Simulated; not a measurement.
# What other settings do to the phonons of NiO2 monolayer (1T), part 2 of 2

Aim: a phonon run on NiO2 monolayer (1T) at the usual settings, then tests of other inputs against it.

DFT PBEsol, scalar-relativistic, plane waves, PAW.

So far, highest frequency on the path or at a solved wavevector (cm⁻¹): step 3 (phonons on a q mesh) 659.

### 4. Test: Raman on, field off

The change under test: Raman on, field off. Against the base run the input also has no q mesh and a cap on SCF iterations.

Input file input.yaml:

```yaml
crystal:
  lattice:
    - [2.7833748402, 0.0, 0.0]
    - [-1.3916874201, 2.4104733198, 0.0]
    - [0.0, 0.0, 28.308]
  atoms:
    - { symbol: Ni, position: [0.0, 0.0, 0.3532570298] }
    - { symbol: O, position: [0.3333333333, 0.6666666667, 0.386228826] }
    - { symbol: O, position: [0.6666666667, 0.3333333333, 0.3202852336] }
  periodic: [true, true, false]
kpoints:
  mp_grid: { grid: [12, 12, 1] }
hamiltonian:
  xc: pbesol
scf:
  occupations: { method: fixed }
  max_iter: 60
output:
  eigenvalues: true
phonons:
  method: dfpt
  dielectric: false
  raman: true
```

On the command line:

```sh
dft run input.yaml --threads 4 --pin off --max-ram 14336MiB --backend cpu --events-out ev --progress --plain --runs-dir out
```

Numbers of over 12 decimals in the logs are rounded to 6 here.

The log of the run:

```text
Error: invalid value for `phonons.raman`: set without dielectric: true under method: dfpt — Raman tensors are formed of the response to a field; remove raman, or set dielectric: true
```

Run time: 0.02 s. Hardware: 4 threads of Arm Neoverse V2, shared host; peak memory 0.032 GiB.

The program refused the input before any cycle.

The program's message: “Error: invalid value for `phonons.raman`: set without dielectric: true under method: dfpt — Raman tensors are formed of the response to a field; remove raman, or set dielectric: true”

The fault put into the input: Raman tensors without the field response.

### 5. Test: Methfessel-Paxton smearing 0.05 eV

The change under test: Methfessel-Paxton smearing 0.05 eV. Smearing changes how the states near the Fermi level or the gap screen a displacement. Against the base run the input also has a 2×2×1 q mesh and no typed dielectric and Born tensors.

input.yaml, the sections that differ from step 4:

```yaml
scf:
  occupations: { method: methfessel_paxton, width: 0.05 }
phonons:
  method: dfpt
  qmesh: [2, 2, 1]
  temperatures: { t_max: 1000, t_step: 50 }
  qpath:
    path:
      - [0.0, 0.0, 0.0]
      - [0.5, 0.0, 0.0]
      - [0.33333333, 0.33333333, 0.0]
      - [0.0, 0.0, 0.0]
    npoints: 10
# crystal, kpoints, hamiltonian, output: as in step 4
```

The log of the run:

```text
[...]
Crystal: 3 atoms, lattice volume = 189.925 Å³
Basis set: ecut = 420 eV, 3755 PW (Γ), exchange–correlation on 40×40×384 points (8 copies of the dense FFT grid, shifted against one another)
Bands: 19, of which v1, the nominal top of the filled ones, is band 15 counted from 1 (14 counted from 0)
Symmetry: 12 space group operations
k-points: 19 of 144 (irreducible under 6 space group operations, time reversal used)
[...]
SCF iter   1: F=—  HF=-6923.851142 eV  |F-HF|=—  |Δ(HF+E_count)|=         —  Δρ=6.38e-3  dr2=3.93e-2  ethr=1.77e-3  ⟨swp⟩=11.3  Hψ=2727  notcnv=0
[...]
SCF iter  11: F=-6923.836935 eV  HF=-6923.836935 eV  |F-HF|=5.00e-11  |Δ(HF+E_count)|=  1.46e-11  S|Δr|=    0.00e0  Δρ=1.24e-8  dr2=3.97e-13  ethr=1.00e-12  ⟨swp⟩=14.4  Hψ=2783  notcnv=0
SCF 1 converged in 11 iterations: F = -6923.836935 eV  dr2 = 3.97e-13
[...]
SCF converged after 11 iterations
Stability not checked: this state was not tested for a lower state beside it, because cold or Methfessel-Paxton smearing, or corrected tetrahedra, fill the levels in a way that the test cannot read (fill_not_monotonic; see scf.lower_state_search)
Free energy (F): -6923.836935 eV
[...]
Internal energy: -6923.836935 eV  (E = F + TS)
E sigma→0 (E₀):  -6923.836935 eV
Fermi energy:    -7.404047 eV
Step filling:    the computed levels leave a gap of 1.3027 eV = 26.1 smearing widths at the electron count; against every level under it full and every level over it empty, smearing changes F+E_penalty+E_count by +2.34e-74 meV and its σ→0 estimate by -1.97e-72 meV
[...]
--- Band table (eV; the first three rows and the last of 19) ---
  k-point 0: bands = [... 11 lower, -9.3875, -9.0480, -9.0480, -8.1283, -5.5977, -5.5977, -0.6932, -0.2672]
  k-point 1: bands = [... 11 lower, -9.2465, -9.1438, -8.8957, -8.0673, -5.8401, -5.6546, -0.4659, -0.0953]
  k-point 2: bands = [... 11 lower, -9.3403, -8.8427, -8.7123, -8.0755, -6.3899, -5.7717, 0.1521, 0.4118]
  k-point 18: bands = [... 11 lower, -10.8432, -9.7468, -8.6819, -8.6819, -6.3891, -6.3891, 6.5088, 6.6262]
[...]
ASR residual: 2.778e-5 → 0.000e0 eV/Å²; symmetrization residual: 2.236e-6 eV/Å²
[...]
ASR residual per site (eV/Å²): 2.78e-5 1.60e-5 1.15e-5
  Γ frequencies (cm⁻¹): 0.00 0.00 0.00 496.92 496.92 571.89 577.99 577.99 659.19
--- Phonons (arbitrary-q DFPT): 2 irreducible q on the 2×2×1 mesh ---
[...]
interpolated dispersion: 31 rows × 9 modes
[...]
```

Run time: 57 s. Hardware: 4 threads; peak memory 0.85 GiB.

This step gave:

```yaml
sum_rule_residual_before_enforcement: 2.78e-5 eV/Å²
mean_frequency: 457.7 cm⁻¹
lowest_mode_on_the_q_mesh_acoustic_modes_at_gamma_apart: 239.2 cm⁻¹
edges_of_the_widest_gap_between_branches_on_path_and_mesh: 525, 560.1 cm⁻¹
```

Frequencies (cm⁻¹) solved at each irreducible wavevector; negative means imaginary. Frequencies by wavevector, by row:

```
q in reciprocal lattice units  star  mode 1  mode 2  mode 3  mode 4  mode 5  mode 6  mode 7  mode 8  mode 9
                        0 0 0     1       0       0       0   496.9   496.9   571.9     578     578   659.2
                     0 -0.5 0     3   239.2   301.5   444.1   455.5   468.8   569.9   578.8     586   629.7
```

Without the LO-TO term. Patterns of degenerate modes are one choice out of their space. The modes at Γ (shares of kinetic energy by element, %):

| mode | frequency (cm⁻¹) | symmetry | Ni % | O % |
| --- | --- | --- | --- | --- |
| 1 | 0.0 | acoustic | 65 | 35 |
| 2 | 0.0 | acoustic | 65 | 35 |
| 3 | 0.0 | acoustic | 65 | 35 |
| 4 | 496.9 | Eg | 0 | 100 |
| 5 | 496.9 | Eg | 0 | 100 |
| 6 | 571.9 | A1g | 0 | 100 |
| 7 | 578.0 | Eu | 35 | 65 |
| 8 | 578.0 | Eu | 35 | 65 |
| 9 | 659.2 | A2u | 35 | 65 |

With Methfessel-Paxton smearing 0.05 eV the modes at Γ move by less than 0.1 cm⁻¹. The gap is many times the width, so the smearing changes the occupations by next to nothing.

### 6. Test: cold smearing 0.2 eV

The change under test: cold smearing 0.2 eV. Against the base run the input also has a 2×2×1 q mesh and no typed dielectric and Born tensors.

The program narrowed the width to 0.173 eV.

Edit input.yaml of step 5 so:

```diff
@@ -15,3 +15,3 @@
 scf:
-  occupations: { method: methfessel_paxton, width: 0.05 }
+  occupations: { method: cold, width: 0.2 }
 output:
```

The log of the run:

```text
[...]
Crystal: 3 atoms, lattice volume = 189.925 Å³
Basis set: ecut = 420 eV, 3755 PW (Γ), exchange–correlation on 40×40×384 points (8 copies of the dense FFT grid, shifted against one another)
Bands: 19, of which v1, the nominal top of the filled ones, is band 15 counted from 1 (14 counted from 0)
Symmetry: 12 space group operations
k-points: 19 of 144 (irreducible under 6 space group operations, time reversal used)
[...]
SCF iter   1: F=—  HF=-6923.851157 eV  |F-HF|=—  |Δ(HF+E_count)|=         —  Δρ=6.37e-3  dr2=3.92e-2  ethr=1.77e-3  ⟨swp⟩=9.4  Hψ=2525  notcnv=0
[...]
SCF iter  15: F=-6923.836936 eV  HF=-6923.836936 eV  |F-HF|=3.35e-10  |Δ(HF+E_count)|=  2.43e-10  S|Δr|=  3.48e-11  Δρ=3.83e-8  dr2=2.40e-12  ethr=1.00e-12  ⟨swp⟩=9.1  Hψ=2960  notcnv=0
SCF 1 converged in 15 iterations: F = -6923.836936 eV  dr2 = 2.40e-12
[...]
SCF converged after 15 iterations
[...]
Free energy (F): -6923.836936 eV
F+E_penalty+E_count: -6923.836935 eV  (lagrangian_ev)
[...]
Internal energy: -6923.836936 eV  (E = F + TS)
E sigma→0 (E₀):  -6923.836936 eV
Fermi energy:    -7.278500 eV
Smearing:        width narrowed from 0.2000 eV (input) to 0.1730 eV after iteration 11, whose occupations did not sum to the number of electrons (Fermi level in a gap)
[...]
--- Band table (eV; the first three rows and the last of 19) ---
  k-point 0: bands = [... 11 lower, -9.3874, -9.0480, -9.0480, -8.1283, -5.5977, -5.5977, -0.6932, -0.2672]
  k-point 1: bands = [... 11 lower, -9.2465, -9.1438, -8.8957, -8.0673, -5.8401, -5.6546, -0.4658, -0.0953]
  k-point 2: bands = [... 11 lower, -9.3403, -8.8427, -8.7123, -8.0755, -6.3899, -5.7717, 0.1521, 0.4118]
  k-point 18: bands = [... 11 lower, -10.8432, -9.7468, -8.6819, -8.6819, -6.3891, -6.3891, 6.5088, 6.6262]
[...]
ASR residual: 1.047e-4 → 0.000e0 eV/Å²; symmetrization residual: 2.238e-6 eV/Å²
[...]
ASR residual per site (eV/Å²): 1.05e-4 8.98e-7 3.83e-6
  Γ frequencies (cm⁻¹): 0.00 0.00 0.00 496.92 496.92 571.89 577.99 577.99 659.19
--- Phonons (arbitrary-q DFPT): 2 irreducible q on the 2×2×1 mesh ---
[...]
interpolated dispersion: 31 rows × 9 modes
[...]
```

Elapsed: 57 s, on 4 threads; peak memory 0.84 GiB.

Numbers from this step:

| Property | Result |
| --- | --- |
| sum-rule residual before enforcement | 1.05e-4 eV/Å² |

Frequencies (cm⁻¹) solved at each irreducible wavevector; negative means imaginary. Frequencies by wavevector, by row:

```csv
q in reciprocal lattice units,star,mode 1,mode 2,mode 3,mode 4,mode 5,mode 6,mode 7,mode 8,mode 9
0 0 0,1,0,0,0,496.9,496.9,571.9,578,578,659.2
0 -0.5 0,3,239.2,301.5,444.1,455.5,468.8,569.9,578.8,586,629.7
```

Without the LO-TO term. Patterns of degenerate modes are one choice out of their space. The modes at Γ (shares of kinetic energy by element, %):

```csv
mode,frequency (cm⁻¹),symmetry,Ni %,O %
1,0.0,acoustic,65,35
2,0.0,acoustic,65,35
3,0.0,acoustic,65,35
4,496.9,Eg,0,100
5,496.9,Eg,0,100
6,571.9,A1g,0,100
7,578.0,Eu,35,65
8,578.0,Eu,35,65
9,659.2,A2u,35,65
```

With cold smearing 0.2 eV the modes at Γ move by less than 0.1 cm⁻¹.

### 7. Results

| Property | Result |
| --- | --- |
| highest optical mode at the zone centre (no LO-TO term), base | 659 cm⁻¹ |
| lowest optical zone-centre mode, base | 497 cm⁻¹ |
| highest optical mode at the zone centre (no LO-TO term), Methfessel-Paxton smearing 0.05 eV | 659 cm⁻¹ |
| lowest optical zone-centre mode, Methfessel-Paxton smearing 0.05 eV | 497 cm⁻¹ |
| highest optical mode at the zone centre (no LO-TO term), cold smearing 0.2 eV | 659 cm⁻¹ |
| lowest optical zone-centre mode, cold smearing 0.2 eV | 497 cm⁻¹ |

In words: With Raman on, field off the run was refused at the start: Raman tensors without the field response. With Methfessel-Paxton smearing 0.05 eV the modes at Γ move by less than 0.1 cm⁻¹. The gap is many times the width, so the smearing changes the occupations by next to nothing. With cold smearing 0.2 eV the modes at Γ move by less than 0.1 cm⁻¹. In a sheet or slab the interpolated bending branch near Γ is rough, since the rotational sum rule isn't imposed. Dielectric tensors refer to the cell with its vacuum. The starting cell was built on a prototype and not taken from a measurement. These are harmonic frequencies at zero temperature: anharmonic shifts, linewidths and thermal expansion are left out.

[Logs are printed without paths, hosts, clocks, repeated set-up lines and the standing remarks that a program may print on its own settings, such as how far it seeks lower states.]

[Hosts, paths, dates, database ids (printed as entryN), source tags and the programs' standing remarks are cut or masked in the printed files.]
